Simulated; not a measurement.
# Ab initio melt-quench of B22.5Ba6.7O60.7Si10.1 (178 atoms), part 2 of 6

Aim: cool B22.5Ba6.7O60.7Si10.1 (178 atoms) from the melt with forces from DFT, and see what structure freezes in.

Kohn-Sham DFT, PBE, PAW (set soft_2), plane waves.

The cell: 40 B, 12 Ba, 108 O and 18 Si. Only the Γ point is sampled, in a cell whose shortest periodic width is 13 Å. No spin–orbit coupling is included.

So far. Step 3 (Melting at 2800 K): Over the second half of 435 fs the temperature averages 3521 K, falling from about 3923 to 3225 K (means over the first and last quarter of that half). From first frame to last B has the largest mean square displacement, 6.0 Å² at the end; the farthest move is 5.10 Å. By the end of the lags followed (0.22 ps), the least mobile element has a mean square displacement of 1.3 Å², too little over such short lags to show that the memory of the start is lost.

## 4. Liquid at 2100 K

The hot cell is sampled with a Nosé–Hoover thermostat, which disturbs diffusion little, and with stress on.

Contents of input.yaml:

```yaml
crystal:
  lattice:
    - [12.8831, 0.0, 0.0]
    - [0.0, 12.8831, 0.0]
    - [0.0, 0.0, 12.8831]
  atoms:
    - { symbol: B, position: [0.8707, 0.18433, 0.7095] }
    - { symbol: B, position: [0.25706, 0.81138, 0.94126] }
    - { symbol: B, position: [0.60605, 0.63214, 0.17008] }
    - { symbol: B, position: [0.22193, 0.17038, 0.95449] }
    - { symbol: B, position: [0.71914, 0.79683, 0.70799] }
    - { symbol: B, position: [0.98402, 0.04273, 0.63723] }
    - { symbol: B, position: [0.59981, 0.42803, 0.87858] }
    - { symbol: B, position: [0.3978, 0.97657, 0.75372] }
    - { symbol: B, position: [0.41851, 0.60152, 0.47117] }
    - { symbol: B, position: [0.55106, 0.35446, 0.23866] }
    - { symbol: B, position: [0.45215, 0.07638, 0.20052] }
    - { symbol: B, position: [0.82607, 0.26214, 0.34488] }
    - { symbol: B, position: [0.95293, 0.6759, 0.87009] }
    - { symbol: B, position: [0.19069, 0.07572, 0.24407] }
    - { symbol: B, position: [0.05254, 0.11347, 0.46613] }
    - { symbol: B, position: [0.11715, 0.16575, 0.13424] }
    - { symbol: B, position: [0.70311, 0.44621, 0.31942] }
    - { symbol: B, position: [0.12531, 0.27364, 0.35876] }
    - { symbol: B, position: [0.46654, 0.88217, 0.45893] }
    - { symbol: B, position: [0.06843, 0.43502, 0.61862] }
    - { symbol: B, position: [0.18257, 0.86701, 0.46142] }
    - { symbol: B, position: [0.62693, 0.12081, 0.14737] }
    - { symbol: B, position: [0.1484, 0.53409, 0.20069] }
    - { symbol: B, position: [0.03304, 0.32319, 0.20235] }
    - { symbol: B, position: [0.72835, 0.33388, 0.16213] }
    - { symbol: B, position: [0.83753, 0.88454, 0.32383] }
    - { symbol: B, position: [0.0699, 0.89424, 0.56462] }
    - { symbol: B, position: [0.38836, 0.22119, 0.40534] }
    - { symbol: B, position: [0.87621, 0.52548, 0.33231] }
    - { symbol: B, position: [0.88404, 0.45676, 0.1284] }
    - { symbol: B, position: [0.68562, 0.49303, 0.6901] }
    - { symbol: B, position: [0.30872, 0.05847, 0.06762] }
    [... 140 atom lines left out ...]
    - { symbol: Si, position: [0.31233, 0.56988, 0.77059] }
    - { symbol: Si, position: [0.71492, 0.88618, 0.49353] }
    - { symbol: Si, position: [0.21238, 0.84768, 0.13278] }
    - { symbol: Si, position: [0.83377, 0.06881, 0.37856] }
    - { symbol: Si, position: [0.04075, 0.56249, 0.99979] }
    - { symbol: Si, position: [0.77031, 0.84581, 0.91972] }
kpoints:
  mp_grid: { grid: [1, 1, 1] }
hamiltonian:
  xc: pbe
scf:
  occupations: { method: fermi_dirac, width: 0.181 }
output:
  forces: true
  stress: true
md:
  timestep: 1.5
  n_steps: 290
  ensemble: nvt_nose_hoover
  temperature: 2100
  initial_velocities: maxwell_boltzmann
  seed: 1937
```

On the command line:

```sh
$ dft run input.yaml --threads 32 --pin off --max-ram 92160MiB --backend cuda --events-out ev --progress --plain --runs-dir out --max-vram 78GiB
```

Numbers of over 12 decimals in the logs are rounded to 6 here.

The program printed:

```text
[...]
Warning: output.stress: scf.convergence.dr2_threshold = 1e-7 eV (the SCF's general default) is looser than the 1.08e-8 eV advised for a printed stress (1e-10 eV for each atom of the cell: 178, of which 108 are counted). What an SCF threshold leaves in a stress goes as its square root, and in the free energy as the threshold itself, and one threshold admits the most on a small cell: [...]
[...]
Crystal: 178 atoms, lattice volume = 2138.263 Å³
Basis set: ecut = 420 eV, 41851 PW (Γ), exchange–correlation on 180×180×180 points (8 copies of the dense FFT grid, shifted against one another)
Bands: 678, of which v1, the nominal top of the filled ones, is band 480 counted from 1 (479 counted from 0)
Symmetry: 1 space group operations
k-points: 1
[...]
SCF iter   1: F=—  HF=-150436.738505 eV  |F-HF|=—  |Δ(HF+E_count)|=         —  Δρ=7.88e-3  dr2=2.52e0  ethr=1.77e-3  ⟨swp⟩=7.0  Hψ=3081  notcnv=0  defer=123
[...]
SCF 1 converged in 15 iterations: F = -150436.441668 eV  dr2 = 3.14e-8
[...]
md step    21: t =    31.50 fs  T =  2609.5 K  F+E_penalty+E_count = -150449.11998604 eV  E_kin = 59.702958 eV  conserved = -150388.47812432 eV  P_inst = 9.1027 GPa  (12 SCF iters)
[... from here on, the SCF cycles and remarks between the steps are left out ...]
md step    51: t =    76.50 fs  T =  2829.4 K  F+E_penalty+E_count = -150459.21522147 eV  E_kin = 64.732847 eV  conserved = -150388.54122853 eV  P_inst = 8.2209 GPa  (9 SCF iters)
md step    81: t =   121.50 fs  T =  2409.0 K  F+E_penalty+E_count = -150454.92360147 eV  E_kin = 55.115492 eV  conserved = -150388.49125769 eV  P_inst = 7.5506 GPa  (8 SCF iters)
md step   111: t =   166.50 fs  T =  2456.6 K  F+E_penalty+E_count = -150460.65037652 eV  E_kin = 56.204483 eV  conserved = -150388.51651055 eV  P_inst = 7.8344 GPa  (9 SCF iters)
md step   141: t =   211.50 fs  T =  2411.2 K  F+E_penalty+E_count = -150465.44296533 eV  E_kin = 55.165383 eV  conserved = -150388.53643843 eV  P_inst = 9.3386 GPa  (12 SCF iters)
md step   171: t =   256.50 fs  T =  2410.4 K  F+E_penalty+E_count = -150470.76382675 eV  E_kin = 55.147784 eV  conserved = -150388.62654246 eV  P_inst = 9.9464 GPa  (8 SCF iters)
md step   201: t =   301.50 fs  T =  2116.9 K  F+E_penalty+E_count = -150468.03472898 eV  E_kin = 48.433057 eV  conserved = -150388.55319619 eV  P_inst = 5.2414 GPa  (9 SCF iters)
md step   231: t =   346.50 fs  T =  2292.7 K  F+E_penalty+E_count = -150475.92956403 eV  E_kin = 52.455477 eV  conserved = -150388.64979510 eV  P_inst = 9.4541 GPa  (8 SCF iters)
md step   255: t =   382.50 fs  T =  2187.9 K  F+E_penalty+E_count = -150476.96887122 eV  E_kin = 50.058082 eV  conserved = -150388.71401314 eV  P_inst = 6.7233 GPa  (8 SCF iters)
md step   258: t =   387.00 fs  T =  2294.3 K  F+E_penalty+E_count = -150479.77011203 eV  E_kin = 52.492256 eV  conserved = -150388.67716285 eV  P_inst = 7.4245 GPa  (7 SCF iters)
md step   261: t =   391.50 fs  T =  2255.8 K  F+E_penalty+E_count = -150479.32825495 eV  E_kin = 51.609402 eV  conserved = -150388.70596950 eV  P_inst = 8.4859 GPa  (8 SCF iters)
md step   264: t =   396.00 fs  T =  2153.8 K  F+E_penalty+E_count = -150477.33359557 eV  E_kin = 49.277697 eV  conserved = -150388.64638666 eV  P_inst = 8.5713 GPa  (9 SCF iters)
md step   267: t =   400.50 fs  T =  2209.5 K  F+E_penalty+E_count = -150479.04600812 eV  E_kin = 50.550945 eV  conserved = -150388.69896223 eV  P_inst = 7.2221 GPa  (8 SCF iters)
md step   270: t =   405.00 fs  T =  2247.6 K  F+E_penalty+E_count = -150480.35727191 eV  E_kin = 51.423298 eV  conserved = -150388.74382999 eV  P_inst = 6.4141 GPa  (12 SCF iters)
md step   273: t =   409.50 fs  T =  2156.6 K  F+E_penalty+E_count = -150478.55331073 eV  E_kin = 49.341557 eV  conserved = -150388.63473360 eV  P_inst = 6.9027 GPa  (9 SCF iters)
md step   276: t =   414.00 fs  T =  2252.8 K  F+E_penalty+E_count = -150481.23236520 eV  E_kin = 51.541100 eV  conserved = -150388.73270502 eV  P_inst = 6.6924 GPa  (10 SCF iters)
md step   279: t =   418.50 fs  T =  2221.6 K  F+E_penalty+E_count = -150480.84286921 eV  E_kin = 50.829149 eV  conserved = -150388.66428823 eV  P_inst = 6.4901 GPa  (10 SCF iters)
md step   282: t =   423.00 fs  T =  2249.6 K  F+E_penalty+E_count = -150481.89832262 eV  E_kin = 51.469405 eV  conserved = -150388.69297289 eV  P_inst = 6.2224 GPa  (8 SCF iters)
md step   285: t =   427.50 fs  T =  2233.8 K  F+E_penalty+E_count = -150481.96674673 eV  E_kin = 51.106708 eV  conserved = -150388.72892126 eV  P_inst = 6.4543 GPa  (8 SCF iters)
md step   288: t =   432.00 fs  T =  2101.0 K  F+E_penalty+E_count = -150479.20377498 eV  E_kin = 48.068530 eV  conserved = -150388.62899490 eV  P_inst = 6.9563 GPa  (8 SCF iters)
md step   289: t =   433.50 fs  T =  2129.5 K  F+E_penalty+E_count = -150480.03042699 eV  E_kin = 48.721373 eV  conserved = -150388.68215683 eV  P_inst = 6.7455 GPa  (8 SCF iters)
md step   290: t =   435.00 fs  T =  2174.5 K  F+E_penalty+E_count = -150481.23962364 eV  E_kin = 49.750517 eV  conserved = -150388.74045681 eV  P_inst = 6.3885 GPa  (11 SCF iters)
SCF converged after 11 iterations
Free energy (F): -150481.239624 eV
[...]
Internal energy: -150481.181199 eV  (E = F + TS)
E sigma→0 (E₀):  -150481.210411 eV
Entropy (-TS):   -0.058425 eV (-0.328 meV/atom)
Fermi energy:    7.129128 eV
[...]
--- Forces (eV/Å), atoms counted from 1 ---
[... 178 lines of forces left out ...]
  max |Σ_I F_I| component: 1.11e-4 eV/Å
--- Stress (GPa, compression-positive) ---
        1.448854       1.899143      -0.362536
        1.899144       4.380703      -0.149178
       -0.362533      -0.149182       5.838397
  P = ⅓ Tr σ = 3.8893 GPa (38.893 kbar)
--- MD trajectory: 290 steps, t = 0.0 → 435.0 fs ---
[...]
conserved energy: peak-to-peak 3.942e-1 eV (2.215e-3 eV/atom) over 435.0 fs
```

Run time: 4.1 min. Hardware: 1 × NVIDIA GB200 with 32 threads of Arm Neoverse V2, shared host; peak memory 1.7 GiB; 16 min of CPU time.

That memory is the host's.

The program notes that the SCF threshold is loose for the stress.

Rows from the run:

| time (fs) | T (K) | potential (meV/atom) | conserved (meV/atom) |
| --- | --- | --- | --- |
| 0.0 | 2100 | 0.0 | 0.00 |
| 31.5 | 2610 | -71.2 | -0.46 |
| 58.5 | 2518 | -73.3 | -0.31 |
| 90.0 | 2392 | -83.1 | -0.70 |
| 117.0 | 2438 | -105.3 | -0.55 |
| 148.5 | 2460 | -124.6 | -0.38 |
| 175.5 | 2471 | -143.6 | -0.51 |
| 207.0 | 2565 | -179.9 | -1.48 |
| 234.0 | 2148 | -145.1 | -0.84 |
| 265.5 | 2179 | -168.3 | -1.15 |
| 289.5 | 2125 | -173.3 | -1.13 |
| 319.5 | 2224 | -199.4 | -1.29 |
| 346.5 | 2293 | -221.8 | -1.43 |
| 378.0 | 2060 | -208.6 | -1.23 |
| 405.0 | 2248 | -246.7 | -1.96 |
| 435.0 | 2175 | -251.7 | -1.94 |

Mean square displacement from the first frame to the last: B 1.7 Å², Ba 1.1 Å², O 2.7 Å², Si 1.4 Å².

Mean square displacement against time lag:

```
time lag (fs)   B (Å²)  Ba (Å²)  O (Å²)  Si (Å²)
          1.5  0.00131   1.0e-4  8.2e-4   4.7e-4
         19.5    0.106   0.0175  0.0965   0.0569
         28.5    0.149   0.0368   0.161   0.0926
         46.5    0.210   0.0944   0.290    0.157
         64.5    0.269    0.173   0.407    0.217
         82.5    0.350    0.268   0.524    0.275
         91.5    0.384    0.319   0.582    0.302
        109.5    0.437    0.426   0.691    0.355
        127.5    0.490    0.533   0.795    0.408
        136.5    0.518    0.585   0.846    0.434
        154.5    0.567    0.685   0.946    0.486
        172.5    0.617    0.779    1.06    0.543
        190.5    0.674    0.864    1.17    0.614
        199.5    0.703    0.903    1.24    0.653
        217.5    0.773    0.974    1.36    0.729
```

Over the second half of 435 fs the temperature averages 2237 K with swings of 99 K r.m.s. The conserved energy stays within 2.2 meV/atom, peak to peak. From first frame to last O has the largest mean square displacement, 2.7 Å² at the end; the farthest move is 4.10 Å. By the end of the lags followed (0.22 ps), the least mobile element has a mean square displacement of 0.73 Å², too little over such short lags to show that the memory of the start is lost. The potential energy still drifts by -56 meV/atom between the last two quarters, so the cell isn't at equilibrium and its averages are those of a relaxing fluid. The run spans 0.43 ps, too short for its means to be equilibrium values.

## 5. Distances and neighbours late in the run

The g(r) is a mean over the second half; what follows it is taken at the last frame.

Density 3.35 g/cm³, 12.01 Å³ an atom.

Mean of 14 frames. Pair distribution functions g(r), in bins of 0.2 Å:

```
r (Å)  total   O-O   O-B  O-Si  O-Ba   B-B  B-Si
 1.10   0.04  0.00  0.17  0.00  0.00  0.00  0.00
 1.30   1.72  0.00  6.30  0.00  0.00  0.00  0.00
 1.50   1.70  0.00  4.90  3.00  0.00  0.00  0.00
 1.70   1.05  0.00  0.81  6.77  0.00  0.00  0.00
 1.90   0.22  0.01  0.14  1.43  0.00  0.02  0.00
 2.10   0.19  0.29  0.12  0.24  0.03  0.22  0.09
 2.30   0.84  1.74  0.15  0.21  0.62  1.29  0.37
 2.50   1.29  2.46  0.28  0.18  1.62  1.80  1.50
 2.70   1.21  1.71  0.55  0.31  1.96  1.75  2.58
 2.90   1.04  1.15  0.90  0.52  1.52  0.80  2.40
 3.10   0.98  0.84  1.12  0.80  1.19  0.71  1.33
 3.30   0.98  0.75  1.29  1.04  0.97  0.70  0.59
 3.50   1.08  0.69  1.48  1.21  0.93  1.19  0.68
 3.70   1.04  0.79  1.31  1.36  0.73  0.98  0.76
 3.90   1.06  0.82  1.25  1.54  0.71  0.94  0.97
 4.10   1.00  0.90  0.99  1.25  0.88  0.95  1.04
 4.30   0.99  1.08  0.87  0.98  0.99  1.01  1.06
 4.50   1.00  1.19  0.80  0.84  1.22  0.93  1.16
 4.70   1.02  1.19  0.83  0.87  1.25  1.08  1.01
 4.90   1.02  1.12  0.91  0.83  1.17  1.22  1.15
 5.10   0.99  1.04  0.99  0.89  0.95  1.10  1.06
 5.30   0.97  0.94  1.04  0.92  0.89  1.03  1.02
 5.50   0.97  0.96  1.02  0.98  0.82  0.92  0.82
 5.70   0.98  0.89  1.14  1.01  0.92  0.88  0.91
 5.90   1.00  0.95  1.08  1.10  0.88  0.97  0.94
 6.10   1.01  0.98  1.04  1.10  0.90  1.08  0.89
 6.30   1.00  1.00  1.02  1.02  0.97  1.06  0.94
```

Bonds by pair of elements; cutoffs follow the first minimum of g(r), held within bounds set by covalent radii, and pairs that aren't listed don't count as bonded:

```
pair A-B  cutoff (Å)  bonds  mean length (Å)  spread (Å)  shortest (Å)  B about A  A about B
     O-B        1.83    125             1.43       0.123          1.18       1.16       3.12
    O-Si        2.16     76             1.71        0.13          1.50      0.704       4.22
    O-Ba        3.43     95             2.89       0.289          2.30       0.88       7.92
```

The cutoff for O-Ba falls short of the minimum of g(r), so counts run low and odd coordinations can be artefacts.

How many atoms have how many bonded neighbours:

```
element  mean   2   3   4  5  7  8  9  10
      B  3.12   2  31   7  0  0  0  0   0
     Ba  7.92   0   0   0  1  3  4  3   1
      O  2.74  44  49  14  1  0  0  0   0
     Si  4.22   0   0  14  4  0  0  0   0
```

Oxygen atoms by the number of network formers (Si, P, Ge, B, Al, As, Ga) bound to them:

```csv
network formers bound to O,O atoms,per cent
0,0,0
1,19,17.6
2,85,78.7
3,4,3.7
```

Network units: each former by its oxygen neighbours and how many of them bridge to another former:

```csv
former,O neighbours,bridging O,atoms
Si,4,2,2
Si,4,3,2
Si,4,4,10
Si,5,5,4
B,2,0,2
B,3,1,1
B,3,2,7
B,3,3,23
B,4,4,7
```

Rings of the network by King's shortest-path rule, up to 12 atoms, one path for each pair of neighbours; H, halogens, alkali and alkaline-earth atoms are left out, and the last column divides by all other atoms, bonded or not:

```csv
ring size (atoms),rings,per network atom
4,2,0.012
6,3,0.018
8,6,0.036
10,9,0.054
12,14,0.084
```

For some of the pairs, g(r) has its first main peak near 2.5 Å (O-O), 1.4 Å (O-B), 1.7 Å (O-Si), 2.7 Å (O-Ba), 2.6 Å (B-B) and 2.8 Å (B-Si). 79 % of the oxygens bridge two formers (Si and B) and 18 % are non-bridging; 4 % join three. The commonest B unit has 3 oxygens, 3 of them shared with other formers (23 of 40 atoms). Rings of 12 atoms are the most common (41 % of those counted); sizes run from 4 to 12, where the search stops.

(Continued in part 3 of 6.)

[Logs are printed without paths, hosts, clocks, repeated set-up lines and the standing remarks that a program may print on its own settings, such as how far it seeks lower states.]

[Hosts, paths, dates, database ids (printed as entryN), source tags and the programs' standing remarks are cut or masked in the printed files.]
